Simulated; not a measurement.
# H-terminated C(111): bands and core levels, part 3 of 3

What would XPS and angle-resolved spectra of H-terminated C(111) look like?

DFT, PBE, plane-wave PAW, default files, scalar-relativistic.

So far, gap on the k-mesh (eV): step 2 (relaxing the atoms) 2.77.

## (3) Bands by layer (continued)

From the valence-band maximum. The planar mean, electrostatic potential by z:

```tsv
z (Å)	planar mean, electrostatic potential (eV)
0	3.71
1	3.70
2	3.70
3	3.70
4	3.69
5	3.68
6	3.41
7	-1.16
8	-14.5
9	-7.59
10	-13.3
11	-9.34
12	-11.7
13	-10.3
14	-0.360
15	3.55
16	3.72
17	3.73
18	3.73
19	3.73
20	3.73
```

Shapes are the site's partial DOS without matrix elements, which overweights lines from ligand s bands. Table of intensity by emission energy less the core level's binding energy, zero at the valence-band maximum; read off at these points; values in % of the unpolarised maximum:

```tsv
emission energy less the core level's binding energy (eV)	C K	C K, E along x	C K, E along y	C K, E along z
-22.0	0.693	0.717	0.717	0.646
-21.0	1.27	1.29	1.29	1.23
-20.0	2.91	3.04	3.04	2.64
-19.0	5.41	5.70	5.70	4.85
-18.0	8.07	8.69	8.69	6.83
-17.0	10.6	11.6	11.6	8.58
-16.0	13.8	15.0	15.0	11.4
-15.0	15.2	17.0	17.0	11.5
-14.0	15.2	17.4	17.4	10.9
-13.0	15.8	18.3	18.3	10.8
-12.0	23.6	24.7	24.7	21.4
-11.0	35.0	32.2	32.2	40.7
-10.7	35.8	32.1	32.1	43.2
-10.0	30.6	29.2	29.2	33.2
-9.0	29.1	29.1	29.1	29.0
-8.0	55.9	49.6	49.6	68.5
-7.0	58.3	55.8	55.8	63.5
-6.0	80.1	78.6	78.6	83.0
-5.0	91.4	84.0	84.0	106
-4.6	99.7	88.6	88.6	122
-4.5	99.9	88.8	88.8	122
-4.0	88.4	86.4	86.4	92.4
-3.0	77.5	78.6	78.6	75.4
-2.0	55.6	53.3	53.3	60.3
-1.0	24.9	29.1	29.1	16.5
0.0	7.01	9.41	9.41	2.21
1.0	1.29	1.34	1.34	1.18
```

Sums over each group's atoms; left-over states aren't shared out by site. Site centres, by row:

```tsv
group	element	shell	occupied states	centre of occupied part (eV)	centre up to the window's top (eV)
adsorbate	H	1s	3.413	-7.12	-2.306
layer 1	C	2s	3.905	-13.14	-9.336
layer 1	C	2p	12.61	-6.686	-4.709
layer 2	C	2s	3.753	-13.33	-10.1
layer 2	C	2p	12.09	-7.085	-5.226
layer 3	C	2s	3.796	-13.15	-10.01
layer 3	C	2p	12.15	-7.031	-5.241
middle	C	2s	3.789	-13.19	-10.12
middle	C	2p	12.16	-7.049	-5.308
other layers	C	2s	7.7	-13.07	-9.597
other layers	C	2p	24.67	-6.753	-4.857
other layers	H	1s	3.412	-7.154	-2.38
```

Shapes are the site's partial DOS without matrix elements, which overweights lines from ligand s bands. Emission peaks, by row:

```tsv
line	energy (eV)	height (%)
C K	-14.56	16
C K	-10.71	35.83
C K	-7.458	60.73
C K	-5.808	81.75
C K	-4.558	100
C K	-3.108	77.71
C K, E along x	-14.51	18.25
C K, E along x	-10.86	32.32
C K, E along x	-7.258	56.37
C K, E along x	-5.758	81.68
C K, E along x	-4.508	88.87
C K, E along y	-14.51	18.25
C K, E along y	-10.86	32.32
C K, E along y	-7.258	56.37
C K, E along y	-5.758	81.68
C K, E along y	-4.508	88.87
C K, E along z	-10.61	43.31
C K, E along z	-7.708	72.53
C K, E along z	-6.008	83.12
C K, E along z	-4.558	122.4
C K, E along z	-3.008	75.47
```

The spectra weight each projected shell by its atomic cross section (Dirac–Hartree–Slater) and angular factor, for unpolarised light with the analyser at 54.7° from the beam. Broadening, on top of any smearing of the DOS itself: a Gaussian of 0.3 eV and a Lorentzian of 0.2 eV plus 0.05 times the binding energy (full widths), Fermi edge at 20 K. Each atom is damped by exp[−depth/(λ cos θ)], θ = 30° from the normal, λ from the universal curve. Curves are cut 10 eV under the photon energy, above any shell that the free atom's threshold puts out of reach, or at the lower edge of the window: 11.2 eV at 21.2 eV, 22.3 eV at 100 eV, 22.3 eV at 600 eV, 22.3 eV at 1486.7 eV and 22.3 eV at 8047.8 eV. Dipole terms alone, which is rough above 3 keV; no background, satellites or final-state effects.

How the area divides among the shells (%):

```tsv
shell	21.2 eV	100 eV	600 eV	1486.7 eV	8047.8 eV
H 1s	6.4	1.7	0.5	0.3	0.1
C 2s	2.3	40.7	80.0	90.6	98.0
C 2p	91.3	57.7	19.5	9.1	1.9
```

Cross sections used, in Mb an electron:

```tsv
shell	21.2 eV	100 eV	600 eV	1486.7 eV	8047.8 eV
H 1s	1.9	0.019	6.2e-5	3.0e-6	9.6e-9
C 2s	0.58	0.18	0.0035	3.1e-4	2.0e-6
C 2p	2.7	0.079	2.7e-4	9.8e-6	1.2e-8
```

Regions along c: top from 11.5 to 17.8 Å, middle from 9.2 to 11.5 Å, bottom from 3.0 to 9.2 Å.

States with weight above 0.08 nearest the zero at K of the zone, within the window kept, -6.6 to 6.1 eV (levels that the program groups as degenerate share a row):

```tsv
E (eV)	weight, total	weight, top	weight, middle	weight, bottom
-5.45	1.00	0.48	0.05	0.48
-4.91	1.00	0.08	0.52	0.40
-4.87	1.00	0.43	0.49	0.09
-4.57	1.00	0.43	0.15	0.42
```

States with weight above 0.08 nearest the zero at Γ of the zone, within the window kept, -6.6 to 6.1 eV (levels that the program groups as degenerate share a row):

```tsv
E (eV)	weight, total	weight, top	weight, middle	weight, bottom
-5.03	1.00	0.36	0.26	0.38
-1.99	2.00	0.55	1.11	0.34
-1.53	1.00	0.36	0.33	0.31
-1.06	2.00	0.98	0.11	0.91
0.00	2.00	0.46	0.84	0.70
2.77	1.00	0.41	0.04	0.50
3.04	1.00	0.43	0.04	0.35
4.17	1.00	0.12	0.02	0.13
4.91	1.00	0.25	0.04	0.24
```

States with weight above 0.08 nearest the zero at M of the zone, within the window kept, -6.6 to 6.1 eV (levels that the program groups as degenerate share a row):

```tsv
E (eV)	weight, total	weight, top	weight, middle	weight, bottom
-6.49	1.00	0.27	0.46	0.27
-5.39	1.00	0.27	0.54	0.18
-5.09	1.00	0.43	0.12	0.45
-4.22	1.00	0.49	0.04	0.47
-3.13	1.00	0.33	0.37	0.30
-2.92	1.00	0.23	0.45	0.33
5.63	1.00	0.26	0.54	0.20
5.85	1.00	0.35	0.30	0.35
```

The largest force component on a free atom is 0.021 eV/Å, so the atoms are at rest for these settings too.

## (4) Core levels by total-energy differences

XPS shifts tell sites apart. Each chosen atom gets a core hole in a self-consistent pass of its own.

Input file input.yaml:

```yaml
crystal:
  lattice:
    - [5.044499777, 0.0, 0.0]
    - [2.5222498885, 4.3686649563, 0.0]
    - [0.0, 0.0, 20.7636689229]
  atoms:
    - { symbol: H, position: [0.0, 0.0, 0.6663139771] }
    - { symbol: H, position: [0.5, 0.0, 0.6663139771] }
    - { symbol: H, position: [0.0, 0.5, 0.6663139771] }
    - { symbol: H, position: [0.5, 0.5, 0.6663139771] }
    - { symbol: C_h, position: [0.0, 0.0, 0.612906986] }
    - { symbol: C, position: [0.5, 0.0, 0.612906986] }
    - { symbol: C, position: [0.0, 0.5, 0.612906986] }
    - { symbol: C_h, position: [0.5, 0.5, 0.612906986] }
    - { symbol: C_h, position: [0.8333333333, 0.3333333333, 0.5893925358] }
    - { symbol: C, position: [0.3333333333, 0.3333333333, 0.5893925358] }
    - { symbol: C, position: [0.8333333333, 0.8333333333, 0.5893925358] }
    - { symbol: C, position: [0.3333333333, 0.8333333333, 0.5893925358] }
    - { symbol: C, position: [0.8333333333, 0.3333333333, 0.5146213044] }
    - { symbol: C, position: [0.3333333333, 0.3333333333, 0.5146213044] }
    - { symbol: C, position: [0.8333333333, 0.8333333333, 0.5146213044] }
    - { symbol: C, position: [0.3333333333, 0.8333333333, 0.5146213044] }
    - { symbol: C_h, position: [0.1666666667, 0.1666666667, 0.4898393937] }
    - { symbol: C, position: [0.6666666667, 0.1666666667, 0.4898393937] }
    - { symbol: C, position: [0.1666666667, 0.6666666667, 0.4898393937] }
    - { symbol: C, position: [0.6666666667, 0.6666666667, 0.4898393937] }
    - { symbol: C, position: [0.1666666667, 0.1666666667, 0.415381893] }
    - { symbol: C, position: [0.6666666667, 0.1666666667, 0.415381893] }
    - { symbol: C, position: [0.1666666667, 0.6666666667, 0.415381893] }
    - { symbol: C, position: [0.6666666667, 0.6666666667, 0.415381893] }
    - { symbol: C, position: [0.0, 0.0, 0.390586078] }
    - { symbol: C, position: [0.5, 0.0, 0.390586078] }
    - { symbol: C, position: [0.0, 0.5, 0.390586078] }
    - { symbol: C, position: [0.5, 0.5, 0.390586078] }
    - { symbol: H, position: [0.0, 0.0, 0.337127317] }
    - { symbol: H, position: [0.5, 0.0, 0.337127317] }
    - { symbol: H, position: [0.0, 0.5, 0.337127317] }
    - { symbol: H, position: [0.5, 0.5, 0.337127317] }
kpoints:
  mp_grid: { grid: [6, 6, 1] }
scf:
  occupations: { method: fermi_dirac, width: 0.02 }
  n_extra_bands: 23
hamiltonian:
  xc: pbe
  pseudopotentials: { kind: paw }
output:
  forces: true
  write_potential: true
  volumetric_format: []
  core_levels:
    shells: { C_h: "1s" }
    counted_from: conduction_bottom
    add_spin: false
efield:
  axis: 3
  dipole_correction: true
```

Launch:

```
$ dft run input.yaml --threads 4 --pin off --max-ram 11264MiB --backend cpu --events-out ev --progress --plain --runs-dir out
```

Numbers of over 12 decimals in the logs are rounded to 6 here.

The log of the run:

```text
[...]
Crystal: 32 atoms, lattice volume = 457.584 Å³
Basis set: ecut = 420 eV, 9015 PW (Γ), exchange–correlation on 72×72×288 points (8 copies of the dense FFT grid, shifted against one another)
Bands: 75, of which v1, the nominal top of the filled ones, is band 52 counted from 1 (51 counted from 0)
Symmetry: 1 space group operations
[...]
k-points: 20 of 36 (time reversal used)
[...]
SCF iter   1: F=—  HF=-6149.019437 eV  |F-HF|=—  |Δ(HF+E_count)|=         —  Δρ=3.15e-3  dr2=2.07e-1  ethr=1.77e-3  p=-0.000 e·Å  D=-9.96e-5 V/Å  ΔV_dip=0.00 eV  dr2_dipole=2.26e-4  V_vac-E_F(+/−)=2.93/2.93 eV  ⟨swp⟩=16.2  Hψ=12631  notcnv=0  defer=115
[...]
SCF iter   8: F=-6148.989043 eV  HF=-6148.989043 eV  |F-HF|=2.86e-9  |Δ(HF+E_count)|=   2.04e-8  Δρ=1.89e-6  dr2=1.67e-8  ethr=9.62e-11  p=-0.004 e·Å  D=-1.56e-3 V/Å  ΔV_dip=0.03 eV  dr2_dipole=2.21e-9  V_vac-E_F(+/−)=2.34/2.30 eV  ⟨swp⟩=36.0  Hψ=17740  notcnv=0
SCF 1 converged in 8 iterations: F = -6148.989043 eV  dr2 = 1.67e-8
[...]
── core hole 1/4: 1s of C_h 4 ──
── 1s of C_h 4: 286.744 eV over the cell without the hole, in 19 iterations ──
── core hole 2/4: 1s of C_h 7 ──
── 1s of C_h 7: 286.744 eV over the cell without the hole, in 19 iterations ──
── core hole 3/4: 1s of C_h 8 ──
── 1s of C_h 8: 287.258 eV over the cell without the hole, in 19 iterations ──
── core hole 4/4: 1s of C_h 16 ──
── 1s of C_h 16: 287.197 eV over the cell without the hole, in 16 iterations ──
SCF converged after 8 iterations
Free energy (F): -6148.989043 eV
[...]
Internal energy: -6148.989043 eV  (E = F + TS)
E sigma→0 (E₀):  -6148.989043 eV
Fermi energy:    2.879325 eV
Dipole field:    D = -0.001518 V/Å  (p = -0.003839 e·Å, saw-weighted, corrected)
Work function:   Φ+ = 2.3354 eV   Φ− = 2.3039 eV
[...]
--- Forces (eV/Å), atoms counted from 1 ---
  atom   1  H      -0.00000006     0.00000002     0.00424463
  atom   2  H       0.00000004     0.00000002     0.00424449
  atom   3  H      -0.00000003     0.00000009     0.00424481
  atom   4  H      -0.00000001     0.00000003     0.00424521
  atom   5  C_h    -0.00000016     0.00000023    -0.01168519
  atom   6  C       0.00000006     0.00000021    -0.01168531
  atom   7  C      -0.00000009     0.00000027    -0.01168513
  atom   8  C_h     0.00000000     0.00000012    -0.01168520
  atom   9  C_h     0.00000004    -0.00000022     0.02057123
  atom  10  C       0.00000005    -0.00000035     0.02057129
  atom  11  C      -0.00000005     0.00000005     0.02057121
  atom  12  C       0.00000018     0.00000003     0.02057109
  atom  13  C      -0.00000003     0.00000010    -0.01773131
  atom  14  C       0.00000006    -0.00000000    -0.01773136
  atom  15  C      -0.00000008     0.00000036    -0.01773113
  atom  16  C       0.00000009     0.00000029    -0.01773125
  atom  17  C_h     0.00000001    -0.00000027     0.00980039
  atom  18  C      -0.00000003    -0.00000028     0.00980054
  atom  19  C       0.00000000    -0.00000013     0.00980040
  atom  20  C      -0.00000001    -0.00000009     0.00980059
  atom  21  C      -0.00000002     0.00000018    -0.89578648
  atom  22  C      -0.00000008     0.00000010    -0.89578639
  atom  23  C      -0.00000010     0.00000026    -0.89578651
  atom  24  C       0.00000002     0.00000027    -0.89578657
  atom  25  C       0.00000010    -0.00000040     0.77735408
  atom  26  C       0.00000001    -0.00000029     0.77735400
  atom  27  C       0.00000012    -0.00000021     0.77735405
  atom  28  C      -0.00000002    -0.00000019     0.77735415
  atom  29  H       0.00000003    -0.00000005     0.11320029
  atom  30  H      -0.00000000    -0.00000002     0.11320032
  atom  31  H       0.00000003    -0.00000002     0.11320049
  atom  32  H      -0.00000001    -0.00000001     0.11320006
  max |Σ_I F_I| component: 1.29e-4 eV/Å
--- Band table (eV; the first three rows and the last of 20) ---
  k-point 0: bands = [... 48 lower, 0.4281, 0.4281, 1.4869, 1.4869, 4.2579, 4.5228, 5.6590, 6.3933, ... 19 higher]
  k-point 1: bands = [... 48 lower, -0.0390, 0.1166, 0.7672, 1.2268, 4.4526, 4.6640, 5.8287, 6.6087, ... 19 higher]
  k-point 2: bands = [... 48 lower, -0.8567, -0.6245, -0.1179, 0.5710, 5.0065, 5.0771, 6.3599, 6.4551, ... 19 higher]
  k-point 19: bands = [... 48 lower, -0.4881, -0.4881, -0.1989, -0.1989, 5.7105, 5.7105, 5.8928, 5.8928, ... 19 higher]
--- Core levels from the conduction bottom, as differences alone (as output.core_levels.counted_from types it; a hole's nearest image at 5.0 Å) ---
  the holes have no spin, as output.core_levels.add_spin types it
  atom         alike  shell      binding/eV   shift/eV difference/eV images/eV   SCF
  C_h 4            1     1s               –     +0.000       286.744         –    19
  C_h 7            1     1s               –     +0.000       286.744         –    19
  C_h 8            1     1s               –     +0.514       287.258         –    19
  C_h 16           1     1s               –     +0.453       287.197         –    16
  the dataset of C_h with a 1s hole: scattering error 0.003 eV (0.001 eV in the local channel); free atom: scalar-relativistic, large and small components
```

It took 4.8 min on 4 threads of Arm Neoverse N1, shared host; peak memory 1.3 GiB.

This step gave:

- symmetry operations: 1

Each level is the free energy with the hole less that without it. The electron stays in the lowest empty state, so these are excitation energies, not binding energies. The hole's nearest image is 5.0 Å away, and the holes carry no spin, so absolute levels are rough.

```tsv
atom	region	shell	level (eV)	shift (eV)	j lines (eV)	doubts
C5	layer 1	1s	286.74	-0.45	-	-
C8	layer 1	1s	286.74	-0.45	-	-
C9	layer 2	1s	287.26	+0.06	-	-
C17	middle	1s	287.20	+0.00	-	-
```

Shifts count from the last listed atom of each element. With the electron kept in the cell, its attraction to the hole differs by site and enters these shifts.

The C 1s lines of the listed atoms alone (other atoms of the cell aren't counted), as Gaussians 0.5 eV wide, no depth weighting. Intensity against C 1s level; read off at these points:

```tsv
C 1s level (eV)	intensity (%)
285.8	0.00467
286.0	0.198
286.2	3.42
286.4	24.5
286.6	73.4
286.8	100.0
287.0	95.1
287.2	98.1
287.4	65.8
287.6	19.9
287.8	2.56
288.0	0.138
288.2	0.00307
```

## (5) Results

```yaml
ionisation_potential: 3.73 eV
electron_affinity_kohn_sham: 0.96 eV
c_core_shifts_among_the_listed_atoms_from_the_last_listed_one: -0.45 to +0.06 eV
```

**Reading.** The valence top of H-terminated C(111) lies 3.73 eV below the vacuum and the lowest empty level 0.96 eV. No level with weight over 0.3 between −3.0 and 3.0 eV at the labelled points has over 60 % of its weight in the top region and under 6 % in the middle, the test used here for a surface state; levels near these limits can still be surface states of a thicker slab. Core shifts: C -0.45 to +0.06 eV. Among the sites run, the most bound C 1s level is that of C9 (layer 2), bonded to 4 C; the least bound, 0.51 eV shallower, that of C5 (layer 1), tied with C8, bonded to 3 C and 1 H. These are excitation energies with the electron kept in the cell, so its attraction to the hole, which differs by site, enters the order. At 21.2 eV the valence spectrum has its highest listed peaks within 10.8 eV at 3.0 eV (C 2p), 4.5 eV (C 2p), 6.0 eV (C 2p), 7.4 eV (C 2p) and 10.4 eV (C 2p). At 1486.7 eV the valence spectrum has its highest listed peaks within 21.9 eV at 8.1 eV (C 2s), 9.1 eV (C 2s), 10.9 eV (C 2s), 14.6 eV (C 2s) and 15.7 eV (C 2s). The shell named is the one with most of the intensity, cross sections included, not always the one with most states there. The slab's own atoms span 4.6 Å, so bulk bands appear as a few quantum-well levels, and states of the two faces can mix. The affinity uses the Kohn–Sham gap, which is too small, so the true affinity is lower and the true ionisation potential usually higher.

[Logs are printed without paths, hosts, clocks, repeated set-up lines and the standing remarks that a program may print on its own settings, such as how far it seeks lower states.]

[Hosts, paths, dates, database ids (printed as entryN), source tags and the programs' standing remarks are cut or masked in the printed files.]

[Maps of the electrostatic potential energy from the program leave out the sawtooth potential of an applied field or a dipole correction, so their vacuum need not be flat; work functions include it.]
